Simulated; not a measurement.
# λ, α²F and ρ(T) of Zn (P6_3/mmc), part 2 of 3

The plan: relax Zn (P6_3/mmc), check its phonons, and, if the lattice is stable, compute its Eliashberg function and ρ(T).

DFT PBE, scalar-relativistic, plane waves, PAW; PAW set soft_1.

So far. Step 2 (Relaxing cell and atoms): The largest force is now zero by symmetry and the largest stress component 0.033 GPa. Step 3 (Relaxing tightly for phonons): The largest force is now zero by symmetry and the largest stress component 0.0055 GPa, small enough for phonons. The relaxed cell has a = 2.620, c = 5.206 Å (conventional setting).

## Step 4: Coupling and resistivity: q 3×3×2, k 9×9×4, scattering 18×18×8

Phonons, couplings and the Boltzmann equation in one run.

input.yaml

```yaml
crystal:
  lattice:
    - [2.6202770923, 0.0, 0.0]
    - [-1.3101385462, 2.2692265269, 0.0]
    - [0.0, 0.0, 5.205880982]
  atoms:
    - { symbol: Zn, position: [0.3333333333, 0.6666666667, 0.25] }
    - { symbol: Zn, position: [0.6666666667, 0.3333333333, 0.75] }
kpoints:
  mp_grid: { grid: [9, 9, 4] }
hamiltonian:
  xc: pbe
  pseudopotentials: { kind: paw, paw: { folder: soft_1 } }
scf:
  occupations: { method: methfessel_paxton, width: 0.2 }
output:
  eigenvalues: true
phonons:
  method: dfpt
  qmesh: [3, 3, 2]
  temperatures: { t_max: 1000, t_step: 50 }
  qpath:
    path:
      - [[0.0, 0.0, 0.0], [0.5, 0.0, 0.0], [0.33333333, 0.33333333, 0.0], [0.0, 0.0, 0.0], [0.0, 0.0, 0.5], [0.5, 0.0, 0.5], [0.33333333, 0.33333333, 0.5], [0.0, 0.0, 0.5]]
      - [[0.5, 0.0, 0.5], [0.5, 0.0, 0.0]]
    npoints: 6
  electrical_resistivity:
    mesh: [18, 18, 8]
    temperatures: [20.0, 50.0, 80.0, 100.0, 150.0, 200.0, 273.0, 300.0, 400.0, 500.0, 600.0, 800.0]
  superconductivity: { mesh: [18, 18, 8] }
```

Run with:

```
> dft run input.yaml --threads 16 --pin off --max-ram 92160MiB --backend cuda --events-out ev --progress --plain --runs-dir out --max-vram 78GiB
```

Numbers of over 12 decimals in the logs are rounded to 6 here.

What it wrote:

```text
[...]
Crystal: 2 atoms, lattice volume = 30.954 Å³
Basis set: ecut = 420 eV, 623 PW (Γ), exchange–correlation on 36×36×72 points (8 copies of the dense FFT grid, shifted against one another)
Bands: 16, of which v1, the nominal top of the filled ones, is band 12 counted from 1 (11 counted from 0)
Symmetry: 24 space group operations
k-points: 36 of 324
[...]
SCF iter   1: F=—  HF=-6638.263819 eV  |F-HF|=—  |Δ(HF+E_count)|=         —  Δρ=5.57e-2  dr2=7.60e-1  ethr=3.10e-3  ⟨swp⟩=5.5  Hψ=3217  notcnv=0
[...]
SCF iter   2: F=—  HF=-6638.139494 eV  |F-HF|=—  |Δ(HF+E_count)|=   1.24e-1  S|Δr|=    0.00e0  Δρ=4.02e-2  dr2=1.82e-1  ethr=3.10e-3  ⟨swp⟩=2.0  Hψ=1428  notcnv=0
[...]
SCF iter   8: F=-6638.055912 eV  HF=-6638.055912 eV  |F-HF|=1.82e-12  |Δ(HF+E_count)|=  8.51e-10  S|Δr|=    0.00e0  Δρ=1.65e-7  dr2=6.30e-12  ethr=1.00e-12  ⟨swp⟩=8.5  Hψ=4590  notcnv=0
SCF 1 converged in 8 iterations: F = -6638.055912 eV  dr2 = 6.30e-12
[...]
NSCF: frozen V_eff on 36 k-points, pencils in batches of 32, up to order 64
[...]
NSCF: frozen V_eff on 36 k-points
[...]
DFPT response loops at q = (0, 0, 0) (fractional): preconditioner auto → Kerker (q_TF=auto, 2.615 Å⁻¹) (partly filled bands, converged f_vac=0.000); β = 1.00, the filter's whole step (`scf.mixing.beta` (0.50) is not read by the response loops under this deck's `scf.mixing.preconditioner`; to damp them name `kerker` or `kerker_dos`, under which they read `scf.mixing.beta`, and type it under 1.00, their step now; both keys bind the ground state too); Anderson in place of MSR1; while a model of the screening serves, it and β = 1 on shorter waves in the place of filter and β
[...]
SCF iter   1: F=—  HF=-6638.263819 eV  |F-HF|=—  |Δ(HF+E_count)|=         —  Δρ=5.57e-2  dr2=7.60e-1  ethr=3.10e-3  ⟨swp⟩=5.5  Hψ=3217  notcnv=0
[...]
SCF iter   5: F=—  HF=-6638.055848 eV  |F-HF|=—  |Δ(HF+E_count)|=   2.40e-4  S|Δr|=    0.00e0  Δρ=5.18e-4  dr2=4.06e-5  ethr=2.75e-6  ⟨swp⟩=2.1  Hψ=1012  notcnv=0
[...]
SCF 2 converged in 8 iterations: F = -6638.055912 eV  dr2 = 6.32e-12
[...]
SCF converged after 8 iterations
[...]
mean free path at 50 K (of a tensor a third of its trace): 77.1 nm by what each carries, 69.1 by the Fermi surface alone
  Hall coefficient in a weak field at 50 K (a third of the trace): 8.172e-11 m³/C (as a tensor it moves by 11.2 % between the two finest meshes); by each state's relaxation time: 1.288e-10 m³/C; by a constant relaxation time: 1.834e-12 m³/C
[...]
the resistivity times a path that all electrons share, by the Fermi surface of the deck's mesh alone (a third of the trace): 1.003e-15 Ω·m²
  not converged in the mesh (λ; λ_tr; the resistivity at 20 K by 14.41 %; the resistivity at 50 K by 17.64 %; the resistivity at 80 K by 18.39 %; the resistivity at 100 K by 18.63 %; the resistivity at 150 K by 19.04 %; the resistivity at 200 K by 19.35 %; the resistivity at 273 K by 19.70 %; the resistivity at 300 K by 19.81 %; the resistivity at 400 K by 20.16 %; the resistivity at 500 K by 20.47 %; the resistivity [...]
  vibrations of 18 cells: unjudged by the run; compare a larger repeat
  the changes of the potential over all sites missed a rigid shift's by 0.00 % (the site terms' by 0.00 %)
  at the force constants' own smearing the fine mesh and the k-points of their solves give squared frequencies that differ by 52.6 % of the larger at the most, at (0, 0, -0.5)
--- Superconductivity: potentials and phonons of a 3×3×2 supercell ---
           mesh         λ    ħω_log (meV)  μ* declared at (meV)
        18×18×8    0.8103           6.710                9.750
          9×9×4    0.8563           6.573                9.452
  λ by the species' shares of the modes' patterns: Zn 0.8103
  with the Fermi level up to 27.5 meV (the hardest mode) off, states and modes as they are: density of states 0.2047 to 0.2171 /eV of one spin and cell, λ 0.7942 to 0.8133
  transition temperature on the deck's mesh (K), isotropic and anisotropic, restricted to the Fermi surface (FSR) and over the full bandwidth (FBW), and the last with the density of states resolved in a narrower window:
        μ*   McMillan   Allen–Dynes      iso. FSR      iso. FBW    aniso. FSR    aniso. FBW  narrow window
      0.08      4.240         4.492         4.131         4.132         4.485         4.486          4.485
      0.10      3.745         3.945         3.566         3.567         3.940         3.942          3.941
      0.12      3.268         3.427         3.045         3.046         3.437         3.438          3.438
      0.13      3.038         3.179         2.802         2.802         3.201         3.202          3.202
      0.14      2.814         2.939         2.570         2.570         2.976         2.976          2.976
      0.16      2.385         2.482         2.141         2.139         2.556         2.555          2.556
      0.20      1.616         1.672         1.420         1.415         1.839         1.835          1.838
  isotope coefficients −∂ln Tc/∂ln M under μ* = 0.13, the force constants as they are, of the isotropic transitions restricted to the Fermi surface and over the full bandwidth: Zn 0.428 and 0.429
  gaps at the Fermi level over the full bandwidth under μ* = 0.1, 0.985 K: 0.308 to 0.847 meV
[...]
not converged in the mesh (λ, the transition temperature): between neighbouring meshes, the two finest first, λ moves by 5.67 % and the anisotropic transition temperature over the full bandwidth at μ* = 0.13 by 14.70 %; converged means that the two finest part by at most 2.00 % and 5.00 %
  vibrations of 18 cells: unjudged by the run; compare a larger repeat
[...]
```

It took 28 s on 1 × NVIDIA GB200 with 16 threads of Arm Neoverse V2, shared host; peak memory 4.8 GiB; 3.7 min of CPU time.

In the SCF lines HF is the Harris–Foulkes energy and dr2 the Hartree energy of the density residual, in eV; the loop may stop once dr2 is under the threshold and the program's other checks hold. Hψ counts applications of the Hamiltonian.

Numbers from this step:

* zero point energy: 0.04255 eV/cell
* share of imaginary modes in the plain interpolation between solved wavevectors: 0
* highest frequency, solved or plainly interpolated: 218.1 cm⁻¹
* Debye temperature (second moment): 237 K
* resistivity at 300 K: 11.8 μΩ cm, mean of the axes
* coupling constant λ: 0.8103
* density of states at the Fermi level: 0.2133 states/eV a spin and cell
* log mean phonon energy ħω_log: 6.71 meV
* transport coupling constant λ_tr: 0.6404, 0.6404, 1.104 (xx, yy, zz)
* Drude plasma energy: 8.148, 8.148, 9.454 eV (xx, yy, zz)
* resistivity times mean free path: 10.39, 10.39, 9.3 × 10⁻¹⁶ Ω m² (xx, yy, zz)
* second-moment phonon energy ħω₂: 9.75 meV
* coupling λ by branch: 0.374, 0.273, 0.0385, 0.0307, 0.0443, 0.0493 (branches by rank of frequency)

The Eliashberg function α²F has structure finer than the step of the table below, so its rows give means over 1 meV, whole bins alone (the curve runs from 0.107 to 27.4 meV). Peaks (meV: height): α²F 4.6: 0.589, 24.8: 0.267; α²F tr 4.6: 0.662, 24.8: 0.232.

The Eliashberg function α²F by phonon energy; means over each step:

| phonon energy (meV) | α²F | α²F tr |
| --- | --- | --- |
| 1 | 2.2e-4 | 4.8e-5 |
| 2 | 0.00335 | 7.9e-4 |
| 3 | 0.0168 | 0.00655 |
| 4 | 0.299 | 0.328 |
| 5 | 0.528 | 0.598 |
| 6 | 0.367 | 0.398 |
| 7 | 0.252 | 0.242 |
| 8 | 0.192 | 0.152 |
| 9 | 0.163 | 0.106 |
| 10 | 0.0955 | 0.0556 |
| 11 | 0.0497 | 0.0328 |
| 12 | 0.0471 | 0.0350 |
| 13 | 0.0468 | 0.0367 |
| 14 | 0.0624 | 0.0477 |
| 15 | 0.0656 | 0.0579 |
| 16 | 0.0807 | 0.0743 |
| 17 | 0.0800 | 0.0706 |
| 18 | 0.0776 | 0.0652 |
| 19 | 0.0721 | 0.0582 |
| 20 | 0.0673 | 0.0513 |
| 21 | 0.0541 | 0.0400 |
| 22 | 0.0466 | 0.0352 |
| 23 | 0.0628 | 0.0498 |
| 24 | 0.130 | 0.109 |
| 25 | 0.203 | 0.176 |
| 26 | 0.115 | 0.0992 |

Resistivity, by row:

| T (K) | ρ_xx (μΩ cm) | ρ_yy | ρ_zz | ρ by Ziman's lowest order, mean | ρ by relaxation times, mean | within 2 % of the coarser mesh |
| --- | --- | --- | --- | --- | --- | --- |
| 20 | 0.2293 | 0.2293 | 0.3123 | 0.3418 | 0.2636 | no |
| 50 | 1.324 | 1.324 | 1.853 | 1.652 | 1.561 | no |
| 80 | 2.508 | 2.508 | 3.357 | 3.002 | 2.94 | no |
| 100 | 3.299 | 3.299 | 4.336 | 3.894 | 3.856 | no |
| 150 | 5.236 | 5.236 | 6.729 | 6.085 | 6.099 | no |
| 200 | 7.129 | 7.129 | 9.075 | 8.236 | 8.29 | no |
| 273 | 9.849 | 9.849 | 12.46 | 11.34 | 11.44 | no |
| 300 | 10.85 | 10.85 | 13.7 | 12.48 | 12.59 | no |
| 400 | 14.52 | 14.52 | 18.28 | 16.67 | 16.85 | no |
| 500 | 18.18 | 18.18 | 22.83 | 20.85 | 21.07 | no |
| 600 | 21.81 | 21.81 | 27.36 | 25 | 25.28 | no |
| 800 | 29.06 | 29.06 | 36.42 | 33.29 | 33.67 | no |

The run reports squared frequencies that differ by up to 53 % between the solve mesh and the fine mesh. By its own test the run is not converged in the mesh. λ = 0.810 and 11.8 μΩ cm at 300 K. The run's own test puts 20 % between its two finest meshes on the component of the resistivity at 300 K that moves most, so it is not converged.

## Step 5: Coupling and resistivity: q 3×3×2, k 12×12×6, scattering 24×24×8

The next rung changes the k mesh of the density and its response; the scattering mesh, which samples the Fermi surface.

Edit input.yaml of step 4 so:

```diff
@@ -9,3 +9,3 @@
 kpoints:
-  mp_grid: { grid: [9, 9, 4] }
+  mp_grid: { grid: [12, 12, 6] }
 hamiltonian:
@@ -27,4 +27,4 @@
   electrical_resistivity:
-    mesh: [18, 18, 8]
+    mesh: [24, 24, 8]
     temperatures: [20.0, 50.0, 80.0, 100.0, 150.0, 200.0, 273.0, 300.0, 400.0, 500.0, 600.0, 800.0]
-  superconductivity: { mesh: [18, 18, 8] }
+  superconductivity: { mesh: [24, 24, 8] }
```

What it wrote:

```text
[...]
Crystal: 2 atoms, lattice volume = 30.954 Å³
Basis set: ecut = 420 eV, 623 PW (Γ), exchange–correlation on 36×36×72 points (8 copies of the dense FFT grid, shifted against one another)
Bands: 16, of which v1, the nominal top of the filled ones, is band 12 counted from 1 (11 counted from 0)
Symmetry: 24 space group operations
k-points: 76 of 864
[...]
0.12      3.691         3.894         3.467         3.468         3.867         3.866          3.866
      0.13      3.459         3.640         3.216         3.216         3.626         3.625          3.625
      0.14      3.231         3.393         2.975         2.975         3.394         3.393          3.394
      0.16      2.791         2.919         2.525         2.525         2.960         2.959          2.960
      0.20      1.985         2.063         1.754         1.754         2.207         2.206          2.207
[...]
vibrations of 18 cells: unjudged by the run; compare a larger repeat
[...]
[key lines of the parts left out:]
SCF converged after 9 iterations
```

Elapsed: 38 s, on 1 × NVIDIA GB200 with 16 threads; peak memory 4.8 GiB; 5.1 min of CPU time.

Numbers from this step:

```yaml
zero_point_energy: 0.04332 eV/cell
highest_frequency_solved_or_plainly_interpolated: 221.4 cm⁻¹
debye_temperature_second_moment: 242 K
resistivity_at_300_k: 12.48 μΩ cm, mean of the axes
coupling_constant_lambda: 0.8712
density_of_states_at_the_fermi_level: 0.22 states/eV a spin and cell
log_mean_phonon_energy_omega_log: 6.502 meV
transport_coupling_constant_lambda_tr: 0.6978, 0.6978, 1.199 (xx, yy, zz)
drude_plasma_energy: 8.35, 8.35, 9.485 eV (xx, yy, zz)
resistivity_times_mean_free_path: 9.872, 9.872, 9.177 × 10⁻¹⁶ Ω m² (xx, yy, zz)
second_moment_phonon_energy_omega: 9.656 meV
coupling_lambda_by_branch: 0.406, 0.294, 0.041, 0.0331, 0.046, 0.051 (branches by rank of frequency)
```

Resistivity, by row:

| T (K) | ρ_xx (μΩ cm) | ρ_yy | ρ_zz | ρ by Ziman's lowest order, mean | ρ by relaxation times, mean | within 2 % of the coarser mesh |
| --- | --- | --- | --- | --- | --- | --- |
| 20 | 0.2577 | 0.2577 | 0.361 | 0.3831 | 0.2918 | no |
| 50 | 1.395 | 1.395 | 2.012 | 1.765 | 1.633 | no |
| 80 | 2.619 | 2.619 | 3.627 | 3.186 | 3.057 | no |
| 100 | 3.438 | 3.438 | 4.684 | 4.128 | 4.005 | no |
| 150 | 5.45 | 5.45 | 7.279 | 6.448 | 6.336 | no |
| 200 | 7.418 | 7.418 | 9.832 | 8.728 | 8.617 | no |
| 273 | 10.24 | 10.24 | 13.52 | 12.02 | 11.9 | no |
| 300 | 11.28 | 11.28 | 14.88 | 13.23 | 13.1 | no |
| 400 | 15.1 | 15.1 | 19.88 | 17.68 | 17.54 | no |
| 500 | 18.89 | 18.89 | 24.86 | 22.11 | 21.94 | no |
| 600 | 22.66 | 22.66 | 29.81 | 26.52 | 26.33 | no |
| 800 | 30.17 | 30.17 | 39.69 | 35.32 | 35.07 | no |

The run reports squared frequencies that differ by up to 28 % between the solve mesh and the fine mesh. By its own test the run is not converged in the mesh. λ = 0.871 and 12.5 μΩ cm at 300 K, against 0.810 and 11.8 in the run with q 3×3×2, k 9×9×4, scattering 18×18×8 (+7.5 % and +5.8 %). N(E_F) moves by +3.1 % and the coupling-weighted phonon energy by -1.0 %; λ goes as N/ω², which would give +5.2 % if the matrix elements stayed.

## Step 6: Electron–phonon run: q 6×6×3, k 18×18×6, scattering 24×24×12

The next rung changes the q mesh, which sets the reach of the force constants and couplings; the k mesh of the density and its response; the scattering mesh, which samples the Fermi surface.

input.yaml, the sections that differ from step 5:

```yaml
kpoints:
  mp_grid: { grid: [18, 18, 6] }
phonons:
  method: dfpt
  qmesh: [6, 6, 3]
  temperatures: { t_max: 1000, t_step: 50 }
  qpath:
    path:
      - [[0.0, 0.0, 0.0], [0.5, 0.0, 0.0], [0.33333333, 0.33333333, 0.0], [0.0, 0.0, 0.0], [0.0, 0.0, 0.5], [0.5, 0.0, 0.5], [0.33333333, 0.33333333, 0.5], [0.0, 0.0, 0.5]]
      - [[0.5, 0.0, 0.5], [0.5, 0.0, 0.0]]
    npoints: 6
  electrical_resistivity:
    mesh: [24, 24, 12]
    temperatures: [20.0, 50.0, 80.0, 100.0, 150.0, 200.0, 273.0, 300.0, 400.0, 500.0, 600.0, 800.0]
  superconductivity: { mesh: [24, 24, 12] }
# crystal, hamiltonian, scf, output: as in step 5
```

What it wrote:

```text
[...]
Crystal: 2 atoms, lattice volume = 30.954 Å³
Basis set: ecut = 420 eV, 623 PW (Γ), exchange–correlation on 36×36×72 points (8 copies of the dense FFT grid, shifted against one another)
Bands: 16, of which v1, the nominal top of the filled ones, is band 12 counted from 1 (11 counted from 0)
Symmetry: 24 space group operations
k-points: 148 of 1944
[...]
0.12      3.646         3.855         3.429         3.429         3.813         3.811          3.812
      0.13      3.423         3.610         3.187         3.187         3.580         3.579          3.579
      0.14      3.205         3.371         2.955         2.955         3.357         3.356          3.356
      0.16      2.781         2.914         2.521         2.521         2.939         2.938          2.938
      0.20      2.002         2.083         1.772         1.774         2.210         2.210          2.210
[...]
vibrations of 108 cells: unjudged by the run; compare a larger repeat
[...]
[key lines of the parts left out:]
SCF converged after 9 iterations
```

It took 1.9 min on 1 × NVIDIA GB200 with 16 threads; peak memory 8.8 GiB.

Numbers from this step:

```
zero point energy                                 : 0.04228 eV/cell
highest frequency, solved or plainly interpolated : 223.8 cm⁻¹
Debye temperature (second moment)                 : 239 K
resistivity at 300 K                              : 12.8 μΩ cm, mean of the axes
coupling constant λ                               : 0.8887
density of states at the Fermi level              : 0.2141 states/eV a spin and cell
log mean phonon energy ħω_log                     : 6.174 meV
transport coupling constant λ_tr                  : 0.7053, 0.7053, 1.255 (xx, yy, zz)
Drude plasma energy                               : 8.316, 8.316, 9.537 eV (xx, yy, zz)
resistivity times mean free path                  : 10.1, 10.1, 8.956 × 10⁻¹⁶ Ω m² (xx, yy, zz)
second-moment phonon energy ħω₂                   : 9.357 meV
coupling λ by branch                              : 0.434, 0.292, 0.0374, 0.0312, 0.0445, 0.0491 (branches by rank of frequency)
```

By its own test the run is not converged in the mesh. λ = 0.889 and 12.8 μΩ cm at 300 K, against 0.871 and 12.5 in the run with q 3×3×2, k 12×12×6, scattering 24×24×8 (+2.0 % and +2.6 %).

## Step 7: Coupling and resistivity: q 6×6×3, k 24×24×9, scattering 36×36×16

The next rung changes the k mesh of the density and its response; the scattering mesh, which samples the Fermi surface.

Edit input.yaml of step 6 so:

```diff
@@ -9,3 +9,3 @@
 kpoints:
-  mp_grid: { grid: [18, 18, 6] }
+  mp_grid: { grid: [24, 24, 9] }
 hamiltonian:
@@ -27,4 +27,4 @@
   electrical_resistivity:
-    mesh: [24, 24, 12]
+    mesh: [36, 36, 16]
     temperatures: [20.0, 50.0, 80.0, 100.0, 150.0, 200.0, 273.0, 300.0, 400.0, 500.0, 600.0, 800.0]
-  superconductivity: { mesh: [24, 24, 12] }
+  superconductivity: { mesh: [36, 36, 16] }
```

What it wrote:

```text
[...]
Crystal: 2 atoms, lattice volume = 30.954 Å³
Basis set: ecut = 420 eV, 623 PW (Γ), exchange–correlation on 36×36×72 points (8 copies of the dense FFT grid, shifted against one another)
Bands: 16, of which v1, the nominal top of the filled ones, is band 12 counted from 1 (11 counted from 0)
Symmetry: 24 space group operations
k-points: 305 of 5184
[...]
0.20      1.890         1.964         1.671         1.673         2.098         2.099          2.098
[...]
converged in the mesh: between neighbouring meshes, the two finest first, λ moves by 0.51 % and 7.58 % and the anisotropic transition temperature over the full bandwidth at μ* = 0.13 by 1.78 % and 14.22 %; converged means that the two finest part by at most 2.00 % and 5.00 %
  vibrations of 108 cells: unjudged by the run; compare a larger repeat
[...]
[key lines of the parts left out:]
SCF converged after 9 iterations
```

The job ended after 2.1 min (1 × NVIDIA GB200 with 16 threads; peak memory 8.9 GiB; 18 min of CPU time).

Numbers from this step:

```
zero point energy                                 : 0.04229 eV/cell
highest frequency, solved or plainly interpolated : 222.5 cm⁻¹
Debye temperature (second moment)                 : 240 K
resistivity at 300 K                              : 12.24 μΩ cm, mean of the axes
coupling constant λ                               : 0.8681
density of states at the Fermi level              : 0.2126 states/eV a spin and cell
log mean phonon energy ħω_log                     : 6.26 meV
transport coupling constant λ_tr                  : 0.681, 0.681, 1.238 (xx, yy, zz)
Drude plasma energy                               : 8.507, 8.507, 9.54 eV (xx, yy, zz)
resistivity times mean free path                  : 9.876, 9.876, 8.898 × 10⁻¹⁶ Ω m² (xx, yy, zz)
second-moment phonon energy ħω₂                   : 9.449 meV
coupling λ by branch                              : 0.425, 0.284, 0.0364, 0.0303, 0.0435, 0.0488 (branches by rank of frequency)
```

By its own test the run is not converged in the mesh. λ = 0.868 and 12.2 μΩ cm at 300 K, against 0.889 and 12.8 in the run with q 6×6×3, k 18×18×6, scattering 24×24×12 (-2.3 % and -4.4 %). The run's own test puts 10 % between its two finest meshes on the component of the resistivity at 300 K that moves most, more than that change.

(Part 2 of 3 ends here.)

[Logs are printed without paths, hosts, clocks, repeated set-up lines and the standing remarks that a program may print on its own settings, such as how far it seeks lower states.]

[Hosts, paths, dates, database ids (printed as entryN), source tags and the programs' standing remarks are cut or masked in the printed files.]
